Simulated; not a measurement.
## Band gap of SnS2/SnS2 (1T bilayer) from density functionals to GW

Wanted: a ladder of band gaps for SnS2/SnS2 (1T bilayer), from density functionals to G0W0.

Method: density functionals, hybrids and G0W0, plane waves, PAW.

### Step 1. The structure

The cell holds 6 atoms: 2 Sn and 4 S. Cell: a = 3.625 Å, b = 3.625 Å, c = 40.700 Å, α = 90.0°, β = 90.0°, γ = 120.0°. Regions: layer 1 (SnS2), 3 atoms (1 Sn and 2 S); layer 2 (SnS2), 3 atoms (1 Sn and 2 S). Vacuum lies along c.

The structure was relaxed with LDA. The runs that relaxed it are not among those shown. The Coulomb interaction is cut off across the vacuum.

The logs state that the PAW files were generated under PBE.

### Step 2. LDA on the 6×6×1 mesh

Levels along a band path and on the mesh show where this functional puts the band edges.

This step: DFT, LDA, plane waves, PAW; PAW set soft_1.

input.yaml

```yaml
crystal:
  lattice:
    - [3.6253644317, 0.0, 0.0]
    - [-1.8126822159, 3.1396576958, 0.0]
    - [0.0, 0.0, 40.7]
  atoms:
    - { symbol: Sn, position: [0.0, 0.0, 0.4284781192] }
    - { symbol: S, position: [0.3333333333, 0.6666666667, 0.4644978427] }
    - { symbol: S, position: [0.6666666667, 0.3333333333, 0.3925396958] }
    - { symbol: Sn, position: [0.3333333333, 0.6666666667, 0.5715218808] }
    - { symbol: S, position: [0.6666666667, 0.3333333333, 0.6074603042] }
    - { symbol: S, position: [0.0, 0.0, 0.5355021573] }
  periodic: [true, true, false]
kpoints:
  mp_grid: { grid: [6, 6, 1] }
  band_path:
    path:
      - [0, 0, 0]
      - [0.5, 0, 0]
      - [0.3333333333333, 0.3333333333333, 0]
      - [0, 0, 0]
    npoints: 10
hamiltonian:
  xc: lda
  pseudopotentials: { kind: paw, paw: { folder: soft_1 }, xc_functional: pbe }
scf:
  occupations: { method: fermi_dirac, width: 0.02 }
  n_extra_bands: 6
output:
  eigenvalues: true
  write_density: true
  write_potential: true
  elf: true
  volumetric_format: npy
```

The run is started by

```console
$ dft run input.yaml --threads 4 --pin off --max-ram 17510MiB --backend cpu --events-out ev --progress --plain --runs-dir out
```

Numbers of over 12 decimals in the logs are rounded to 6 here.

The log of the run:

```text
scf.n_extra_bands = 6 over 26 filled bands (N_el = 52.0): the run solves 32 bands
Engine: dft, aarch64-unknown-linux-gnu
Pseudopotentials: kind: paw
Pseudopotential: Sn, paw, valence charge 14, recommended cutoff 420 eV (normal), soft_1/Sn.paw
Pseudopotential: S, paw, valence charge 6, recommended cutoff 420 eV (normal), soft_1/S.paw
Functional definition: SPW92
  exchange = slater_x
  correlation = pw_c
Crystal: 6 atoms, lattice volume = 463.264 Å³
Basis set: ecut = 420 eV, 8933 PW (Γ)
Bands: 32, of which v1, the nominal top of the filled ones, is band 26 counted from 1 (25 counted from 0)
Symmetry: 12 space group operations
Space group: P-3m1 (ITA 164), of the structure as read, at distance tolerance 7.7e-5 Å
k-points: 7 of 36
Non-local potential: Sn, projectors of the file, l = 0: 2, l = 1: 2, l = 2: 2, l = 3: 1
Non-local potential: S, projectors of the file, l = 0: 2, l = 1: 2, l = 2: 1
PAW form: soft (Blöchl's): semilocal exchange-correlation on the pseudo side does not see the compensation charge
PAW frozen core: Sn, regenerated for the run's functional, and the local potential with it (the file was generated under x = pbe(κ = 0.804, μ = 0.219515), c = pbe(β = 0.066725))
PAW frozen core: S, regenerated for the run's functional, and the local potential with it (the file was generated under x = pbe(κ = 0.804, μ = 0.219515), c = pbe(β = 0.066725))
PAW one-centre angular grid: Sn, 590 points (default); XC on 64 Gauss nodes
PAW one-centre angular grid: S, 110 points (default); XC on 64 Gauss nodes
Initial density: superposition of atomic densities (neutral atoms: chi_scale 0, normalization atom)
Initial wavefunctions: pseudopotential atomic-orbital guess
Functional: x = slater, c = lda
SCF iter   1: F=—  HF=-15240.579145 eV  |F-HF|=—  |Δ(HF+E_count)|=         —  Δρ=2.07e-2  dr2=2.99e0  ethr=3.10e-3  ⟨swp⟩=18.6  Hψ=1956  notcnv=0
preconditioner: auto → Resta (q_TF=auto, 1.895 Å⁻¹)  ε∞=1.7  [insulator: Δε(μ)=1.688 eV  Ē_g=15.142 eV  σ=0.020 eV  W_gap=1.00  n_scr=24 (ndim 8)  ℏωp=12.4 eV  f_vac=0.693  D(μ)=0.00/eV (n_scr^D=0)  ε∞_Penn≈1.7  vacuum switching on, ρ_ref=1.7e-2 e/Å³]
SCF iter   2: F=—  HF=-15239.628760 eV  |F-HF|=—  |Δ(HF+E_count)|=   9.50e-1  Δρ=8.18e-3  dr2=2.63e-1  ethr=3.10e-3  ⟨swp⟩=4.9  Hψ=572  notcnv=0  defer=12
SCF iter   3: F=—  HF=-15239.574324 eV  |F-HF|=—  |Δ(HF+E_count)|=   5.44e-2  Δρ=3.84e-3  dr2=5.97e-2  ethr=5.06e-4  ⟨swp⟩=4.0  Hψ=457  notcnv=0  defer=12
SCF iter   4: F=—  HF=-15239.576567 eV  |F-HF|=—  |Δ(HF+E_count)|=   2.24e-3  Δρ=1.81e-3  dr2=1.01e-1  ethr=1.15e-4  ⟨swp⟩=4.9  Hψ=494  notcnv=0  defer=12
SCF iter   5: F=—  HF=-15239.566025 eV  |F-HF|=—  |Δ(HF+E_count)|=   1.05e-2  Δρ=8.04e-4  dr2=1.01e-2  ethr=1.15e-4  ⟨swp⟩=3.7  Hψ=341  notcnv=0  defer=12
SCF iter   6: F=—  HF=-15239.565038 eV  |F-HF|=—  |Δ(HF+E_count)|=   9.87e-4  Δρ=2.09e-4  dr2=4.64e-4  ethr=1.94e-5  ⟨swp⟩=2.9  Hψ=335  notcnv=0  defer=12
SCF iter   7: F=—  HF=-15239.565030 eV  |F-HF|=—  |Δ(HF+E_count)|=   7.70e-6  Δρ=4.93e-5  dr2=7.66e-6  ethr=8.92e-7  ⟨swp⟩=3.7  Hψ=504  notcnv=0  defer=12
SCF iter   8: F=—  HF=-15239.565122 eV  |F-HF|=—  |Δ(HF+E_count)|=   9.21e-5  Δρ=1.68e-5  dr2=6.85e-7  ethr=1.47e-8  ⟨swp⟩=4.1  Hψ=613  notcnv=0  defer=12
SCF iter   9: F=-15239.565122 eV  HF=-15239.565122 eV  |F-HF|=2.15e-8  |Δ(HF+E_count)|=   1.94e-7  Δρ=2.85e-6  dr2=3.91e-8  ethr=1.92e-10  ⟨swp⟩=17.3  Hψ=1082  notcnv=0
SCF 1 converged in 9 iterations: F = -15239.565122 eV  dr2 = 3.91e-8
[...]
NSCF: frozen V_eff on 31 k-points
WARN: The output density's exchange-correlation potential varies sharply where the density is thin. Do not read a vacuum level from v_tot or v_xc, or from such a field of the output density. On a cell that repeats whose density bears no net charge and no dipole along the vacuum's axis use v_es (v_loc + v_h of the components); under efield.dipole_correction with no amplitude use v_es + v_field, which holds any externa [...]
SCF converged after 9 iterations
Free energy (F): -15239.565122 eV
Harris-Foulkes:  -15239.565122 eV  (|F-HF|=2.15e-8)
Internal energy: -15239.565122 eV  (E = F + TS)
E sigma→0 (E₀):  -15239.565122 eV
Fermi energy:    -6.252077 eV
--- Per-component energies (eV) ---
  E_band       = -928.223180
  E_kinetic    = 764.274361
  E_local      = -144835.319355  (includes V_loc(G=0)·N_el)
  E_nonlocal   = 442.628417
  E_hartree    = 71945.789521
  E_xc         = -601.469580
  E_vxc        = -492.740833  (∫ρ·V_xc dr)
  E_paw        = -10763.080793  (= ΣΔE_a)
  E_vpaw       = -698.660347  (= ΣTr[D̂ρ^β])
  E_aug_tail   = 0.000563  (compensation charges beyond the density's cutoff)
  E_ewald      = 67806.149171
  E_core_change = 1.462573  (= ΣΔE_core)
  E_smearing   = -0.000000  (= −TS)
  E_closure    = -0.000000  (closes the sum)
  Σ components = -15239.565122   (vs F -15239.565122, Δ=0.00e0)
--- Band table (eV; the first three rows and the last of 7) ---
  k-point 0: bands = [... 22 lower, -7.0363, -7.0363, -6.9598, -6.9598, -4.6833, -3.9949, -3.2691, -3.1512, ... 2 higher]
  k-point 1: bands = [... 22 lower, -7.9030, -7.1167, -6.9793, -6.8517, -3.9634, -3.8829, -2.4338, -2.1228, ... 2 higher]
  k-point 2: bands = [... 22 lower, -7.7701, -7.1761, -7.1184, -6.9931, -5.0593, -4.7547, -2.2182, -1.9362, ... 2 higher]
  k-point 6: bands = [... 22 lower, -7.7645, -7.6661, -7.6661, -7.4735, -4.2044, -4.2044, -1.3817, -0.8742, ... 2 higher]
```

Run time: 7.2 s. Hardware: 4 threads of Arm Neoverse V1, shared host; peak memory 0.76 GiB.

Numbers from this step:

```yaml
filled_bands: 26
gap: 1.180 eV
valence_top_at: k = (0.150, 0.000, 0.000)
conduction_bottom_at: M
least_direct_gap: 1.420 eV
cell_height: 40.7 Å
thickness_between_outer_atoms: 8.747 Å
ionisation_potential_top_face: 6.850 eV
electron_affinity_top_face: 5.670 eV
```

Over mesh and path the gap is 1.180 eV, from k = (0.150, 0.000, 0.000) to k = (0.500, 0.000, 0.000). The least direct gap found is 1.420 eV, at k = (0.500, 0.000, 0.000). On the 6×6×1 mesh alone the same run gives 1.182 eV, so that mesh misses an edge of LDA: 1.182 − 1.180 = +0.002 eV. The program's warnings for this run: xc potential rough in thin density.

### Step 3. LDA+SOC on the 6×6×1 mesh

This run has two-component orbitals with spin-orbit coupling.

This step: DFT, LDA with spin-orbit coupling, plane waves, PAW; PAW set soft_1.

Changes to input.yaml since step 2:

```diff
@@ -17,18 +17,17 @@
     path:
-      - [0, 0, 0]
-      - [0.5, 0, 0]
-      - [0.3333333333333, 0.3333333333333, 0]
-      - [0, 0, 0]
-    npoints: 10
+      - [0.0, 0.0, 0.0]
+      - [0.5, 0.0, 0.0]
+      - [0.3333333333, 0.3333333333, 0.0]
+      - [0.15, 0.0, 0.0]
+    npoints: 1
 hamiltonian:
   xc: lda
-  pseudopotentials: { kind: paw, paw: { folder: soft_1 }, xc_functional: pbe }
+  pseudopotentials: { kind: paw_fr, paw: { folder: soft_1 }, xc_functional: pbe }
 scf:
   occupations: { method: fermi_dirac, width: 0.02 }
-  n_extra_bands: 6
+  n_extra_bands: 12
+magnetization:
+  noncollinear: true
+  spin_orbit: true
 output:
   eigenvalues: true
-  write_density: true
-  write_potential: true
-  elf: true
-  volumetric_format: npy
```

The log of the run:

```text
[...]
non-collinear run that drives no moment, with spin-orbit: no starting moment large enough to seed its density (crystal.atoms[].spin), no starting occupations that ask for one, no magnetisation constraint and no magnetic field, so the semilocal B_xc is pinned to zero
Crystal: 6 atoms, lattice volume = 463.264 Å³
Basis set: ecut = 420 eV, 8933 PW (Γ)
Bands: 64, of which v1, the nominal top of the filled ones, is band 52 counted from 1 (51 counted from 0)
Symmetry: 12 space group operations + 12 with time reversal
[...]
k-points: 7 of 36
Projection manifold: j_resolved (fully-relativistic pseudo-atomic orbitals)
[...]
SCF iter   1: F=—  HF=-15244.683085 eV  |F-HF|=—  |Δ(HF+E_count)|=         —  Δρ=2.07e-2  dr2=3.00e0  dr2_m=0.00e0 (ungated)  ethr=3.10e-3  |M|=0.00e0 ∫|m|=0.00e0 μB  |m|>n=0.0e0 m-floor=0.0e0 τ_xc=0.0e0  β_m=0.30  ⟨swp⟩=14.4  Hψ=1740  notcnv=0
[...]
site 1: m = (+0.0000, +0.0000, +0.0000) μB, |m| = 0.0000 μB  (R = 1.05 Å)
  site 2: m = (+0.0000, +0.0000, +0.0000) μB, |m| = 0.0000 μB  (R = 1.05 Å)
  site 3: m = (+0.0000, +0.0000, +0.0000) μB, |m| = 0.0000 μB  (R = 1.05 Å)
  site 4: m = (+0.0000, +0.0000, +0.0000) μB, |m| = 0.0000 μB  (R = 1.05 Å)
  site 5: m = (+0.0000, +0.0000, +0.0000) μB, |m| = 0.0000 μB  (R = 1.05 Å)
Free energy (F): -15243.680992 eV
[...]
Internal energy: -15243.680992 eV  (E = F + TS)
E sigma→0 (E₀):  -15243.680992 eV
Fermi energy:    -6.247414 eV
[...]
--- Band table (eV; the first three rows and the last of 7) ---
  k-point 0: bands = [... 48 lower, -6.9814, -6.9814, -6.9342, -6.9342, -4.6770, -4.6770, -3.9891, -3.9891, ... 8 higher]
  k-point 1: bands = [... 48 lower, -6.9743, -6.9743, -6.8485, -6.8485, -3.9603, -3.9603, -3.8817, -3.8817, ... 8 higher]
  k-point 2: bands = [... 48 lower, -7.1170, -7.1170, -6.9878, -6.9878, -5.0554, -5.0554, -4.7507, -4.7507, ... 8 higher]
  k-point 6: bands = [... 48 lower, -7.6594, -7.6594, -7.4721, -7.4721, -4.2010, -4.2010, -4.1979, -4.1979, ... 8 higher]
[key lines of the parts left out:]
SCF converged after 12 iterations
Magnetization: |M| = 0.0000 μB,  M = (+0.0000, +0.0000, +0.0000) μB
```

Elapsed: 32 s, on 4 threads; peak memory 1.8 GiB.

Numbers from this step:

| Item | Value |
| --- | --- |
| gap | 1.183 eV |
| valence top at | k = (0.150, 0.000, 0.000) |
| conduction bottom at | M |
| least direct gap | 1.413 eV |
| cell height | 40.7 Å |
| thickness between outer atoms | 8.747 Å |
| ionisation potential (top face) | 6.846 eV |
| electron affinity (top face) | 5.664 eV |

Over mesh and listed points the gap is 1.183 eV, from k = (0.150, 0.000, 0.000) to k = (0.500, 0.000, 0.000). The least direct gap found is 1.413 eV, at k = (0.500, 0.000, 0.000). On the 6×6×1 mesh alone the same run gives 1.185 eV, so that mesh misses an edge of LDA+SOC: 1.185 − 1.183 = +0.002 eV. LDA+SOC against LDA: 1.183 − 1.180 = +0.003 eV, with the same mesh, set of files (read in its fully relativistic form for the spin-orbit run) and cutoff, and both edges at the same k points. The spin-orbit run sees mesh and listed points alone, so its gap is an upper bound: the coupling can move an edge off these points, and the change over the zone, its sign included where it is small, is not known.

### Step 4. HSE06 on the 6×6×1 mesh

HSE06 mixes in a quarter of exact exchange at short range.

This step: DFT, HSE06, plane waves, PAW; PAW set soft_1.

input.yaml, the sections that differ from step 3:

```yaml
hamiltonian:
  xc: hse06
  pseudopotentials: { kind: paw, paw: { folder: soft_1 } }
scf:
  occupations: { method: fixed }
  n_extra_bands: 6
output:
  eigenvalues: true
  write_density: true
  write_potential: true
  elf: true
  volumetric_format: npy
# crystal, kpoints: as in step 3
# magnetization: removed
```

The log of the run:

```text
[...]
davidson cushion auto → on  (no smearing: the cushion is to keep the highest requested band from converging to the state above it; pin scf.eigensolver.cushion to override)
Crystal: 6 atoms, lattice volume = 463.264 Å³
Basis set: ecut = 420 eV, 8933 PW (Γ)
Bands: 32, of which v1, the nominal top of the filled ones, is band 26 counted from 1 (25 counted from 0)
[... 1 set-up line as in the run before ...]
[...]
k-points: 7 of 36
[...]
k-point 0: bands = [... 22 lower, -7.5157, -7.5157, -7.4328, -7.4328, -3.9850, -3.3182, -2.5900, -2.4601, ... 2 higher]
  k-point 1: bands = [... 22 lower, -8.4505, -7.6508, -7.4465, -7.3123, -3.3018, -3.2204, -1.6954, -1.3761, ... 2 higher]
  k-point 2: bands = [... 22 lower, -8.3485, -7.6597, -7.6567, -7.4668, -4.4712, -4.1576, -1.4783, -1.1751, ... 2 higher]
  k-point 6: bands = [... 22 lower, -8.3144, -8.2029, -8.2029, -8.0262, -3.5639, -3.5639, -0.6220, -0.0757, ... 2 higher]
  the weakly bound empty levels are not read free of the cell's end (exact_exchange)
[key lines of the parts left out:]
Free energy (F): -15669.454361 eV
Fermi energy:    -7.312310 eV
```

The job ended after 2.6 min (4 threads; peak memory 7 GiB; 9.9 min of CPU time).

Numbers from this step:

- gap: 2.200 eV
- valence top at: k = (0.150, 0.000, 0.000)
- conduction bottom at: M
- least direct gap: 2.464 eV
- ionisation potential (top face): 7.310 eV
- electron affinity (top face): 5.111 eV
- exact-exchange fraction: 0.25

Over mesh and listed points the gap is 2.200 eV, from k = (0.150, 0.000, 0.000) to k = (0.500, 0.000, 0.000). The least direct gap found is 2.464 eV, at k = (0.500, 0.000, 0.000). On the 6×6×1 mesh alone the same run gives 2.202 eV, so that mesh misses an edge of HSE06: 2.202 − 2.200 = +0.002 eV. HSE06 against LDA: 2.200 − 1.180 = +1.020 eV, with the same mesh, files and cutoff, and both edges at the same k points. The program's warnings for this run: xc potential rough in thin density.

### Step 5. G0W0@LDA, 6×6×1 mesh, 683 empty bands, screening to 75 eV, PAW set soft_1 files

G0W0 replaces the xc potential by a self-energy built once from the orbitals of the start. Levels are corrected in the window of bands that the input names, at points of the mesh.

This step: G0W0 on LDA, plane waves, PAW; PAW set soft_1.

input.yaml

```yaml
crystal:
  lattice:
    - [3.6253644317, 0.0, 0.0]
    - [-1.8126822159, 3.1396576958, 0.0]
    - [0.0, 0.0, 40.7]
  atoms:
    - { symbol: Sn, position: [0.0, 0.0, 0.4284781192] }
    - { symbol: S, position: [0.3333333333, 0.6666666667, 0.4644978427] }
    - { symbol: S, position: [0.6666666667, 0.3333333333, 0.3925396958] }
    - { symbol: Sn, position: [0.3333333333, 0.6666666667, 0.5715218808] }
    - { symbol: S, position: [0.6666666667, 0.3333333333, 0.6074603042] }
    - { symbol: S, position: [0.0, 0.0, 0.5355021573] }
  periodic: [true, true, false]
kpoints:
  mp_grid: { grid: [6, 6, 1] }
hamiltonian:
  xc: lda
  pseudopotentials: { kind: paw, paw: { folder: soft_1 }, xc_functional: pbe }
scf:
  occupations: { method: fixed }
  convergence: { dr2_threshold: 1.0e-10 }
gw:
  n_empty_bands: 683
  ecut_chi: 75.0
  qp_bands: [v2, c2]
  qp_kpoints: band_edges
  screening: { model: contour_deformation }
```

The log of the run:

```text
[...]
Crystal: 6 atoms, lattice volume = 463.264 Å³
Basis set: ecut = 420 eV, 8933 PW (Γ)
Bands: 32, of which v1, the nominal top of the filled ones, is band 26 counted from 1 (25 counted from 0)
[... 1 set-up line as in the run before ...]
[...]
k-points: 7 of 36
[...]
1    28     -3.8829   -11.7457    -3.5677   -16.2570  0.7540    -2.9196    -2.9394  root
[...]
5    25     -7.5013   -17.8325     2.2733   -15.1061  0.7220    -7.9607    -7.9543  root
     5    26     -7.0724   -18.1873     2.1275   -15.6419  0.7304    -7.4945    -7.4903  root
     5    27     -4.6760   -11.1470    -3.2985   -15.3233  0.7590    -3.7832    -3.7983  root
     5    28     -4.2820   -11.5388    -3.4416   -15.8908  0.7522    -3.3526    -3.3715  root
[key lines of the parts left out:]
SCF converged after 13 iterations
Free energy (F): -15239.565122 eV
Fermi energy:    -6.851648 eV
```

Elapsed: 10 min, on 4 threads; peak memory 5.3 GiB; 40 min of CPU time.

Numbers from this step:

```yaml
bands_summed: 709
plane_waves_in_the_screening_matrix: 723
g0w0_gap_over_the_corrected_points: 2.327 eV
k_of_the_valence_top: 0, 0.1667, 0
k_of_the_conduction_bottom: 0, -0.5, 0
starting_gap_on_the_mesh: 1.182 eV
z_at_the_valence_top: 0.7357
z_at_the_conduction_bottom: 0.7708
least_direct_g0w0_gap_over_the_corrected_points: 2.596 eV
```

Over 6 of 7 irreducible mesh points the G0W0 gap is 2.327 eV, from k = (0.000, 0.167, 0.000) to k = (0.000, -0.500, 0.000). The LDA gap of this run on the mesh is 1.182 eV. The two states that bound the G0W0 gap lie that far apart at the start, so the correction of the gap is 2.327 − 1.182 = +1.145 eV.

### Step 6. All levels together

Each gap is the least one over the points named; times are wall times on shared hosts, not benchmarks. A G0W0 time includes the run's own self-consistent start. Runs with listed points see these and the mesh alone, so an edge that moves elsewhere is missed. Rows marked * are further runs, not shown as steps, whose inputs differ from the G0W0 step on the same start in the columns given; solver thresholds can differ too. Symmetry makes (0.500, 0.000, 0.000) and (0.000, -0.500, 0.000) one point.

```tsv
level	mesh	files, cutoff	bands summed, screening	points	gap (eV)	valence top	conduction bottom	least direct gap (eV)	time
LDA	6×6×1	soft_1 PAW, 420 eV	-	mesh and path	1.180	(0.150, 0.000, 0.000)	(0.500, 0.000, 0.000)	1.420	7.2 s
LDA+SOC	6×6×1	soft_1 PAW, 420 eV	-	mesh and listed points	1.183	(0.150, 0.000, 0.000)	(0.500, 0.000, 0.000)	1.413	32 s
HSE06	6×6×1	soft_1 PAW, 420 eV	-	mesh and listed points	2.200	(0.150, 0.000, 0.000)	(0.500, 0.000, 0.000)	2.464	2.6 min
G0W0@LDA*	6×6×1	soft_1 PAW, 420 eV	302, 41 eV	6 of 7 irreducible mesh points	2.300	(0.000, 0.167, 0.000)	(0.000, -0.500, 0.000)	2.585	1.8 min
G0W0@LDA	6×6×1	soft_1 PAW, 420 eV	709, 75 eV	6 of 7 irreducible mesh points	2.327	(0.000, 0.167, 0.000)	(0.000, -0.500, 0.000)	2.596	10 min
```

### Step 7. Results

| Item | Value |
| --- | --- |
| LDA, over mesh and path | 1.180 eV |
| LDA+SOC, over mesh and listed points | 1.183 eV |
| HSE06, over mesh and listed points | 2.200 eV |
| G0W0@LDA (709 bands, 6×6×1), over 6 of 7 irreducible mesh points | 2.327 eV |
| known limits | finite bands, screening cutoff and k mesh; no spin-orbit coupling in G0W0 |

What this shows: The rows run from 1.180 eV (LDA) to 2.327 eV (G0W0@LDA (709 bands, 6×6×1)). They differ in bands and screening cutoff of G0W0 and the points over which the gap was sought as well as in level, so only pairs that share these are like for like. LDA+SOC against LDA: 1.183 − 1.180 = +0.003 eV, with the same mesh, set of files (read in its fully relativistic form for the spin-orbit run) and cutoff, and both edges at the same k points. The spin-orbit run sees mesh and listed points alone, so its gap is an upper bound: the coupling can move an edge off these points, and the change over the zone, its sign included where it is small, is not known. HSE06 against LDA: 2.200 − 1.180 = +1.020 eV, with the same mesh, files and cutoff, and both edges at the same k points. G0W0@LDA (709 bands, 6×6×1) moves the gap of its own start on the mesh by 2.327 − 1.182 = +1.145 eV, between the same two levels. Over mesh and path, LDA puts the valence top at k = (0.150, 0.000, 0.000), where no G0W0 correction was computed. The G0W0 gap over the whole zone is therefore not known from this run; at its settings it can only be equal to or under the 2.327 eV found, and no correction is carried over from another point. For the start itself the gap is 1.180 eV over mesh and path and 1.182 eV on the mesh of the G0W0 run. What spin-orbit coupling does to the G0W0 levels was not computed, so no sum with the G0W0 gap is formed. For G0W0@LDA: from 302 bands and 41 eV to 709 bands and 75 eV the gap moves by 2.327 − 2.300 = +0.027 eV; bands and screening cutoff rise together, so their parts are not told apart. Two runs can't test a law of convergence, so the limit is not known. The G0W0 runs are scalar-relativistic. No pair of G0W0 runs that differ in the mesh alone is shown (6×6×1 is a supercell whose nearest images lie 22 Å apart), so the error from the mesh is not known here. G0W0 is shown with one set of atomic data (soft_1 PAW), so the error from the files is not known here.

[Paths, hosts, dates, memory and timing lines, banners, echoed tables and standing remarks are left out of the program output.]

[Logs are printed without paths, hosts, clocks, repeated set-up lines and the standing remarks that a program may print on its own settings, such as how far it seeks lower states.]

[Runs of the session that timed out or met a known fault of the program may be left out.]

[Cells called generated may have been cut or substituted from an entry of the Crystallography Open Database or the Materials Project.]

[Hosts, paths, dates, database ids (printed as entryN), source tags and the programs' standing remarks are cut or masked in the printed files.]
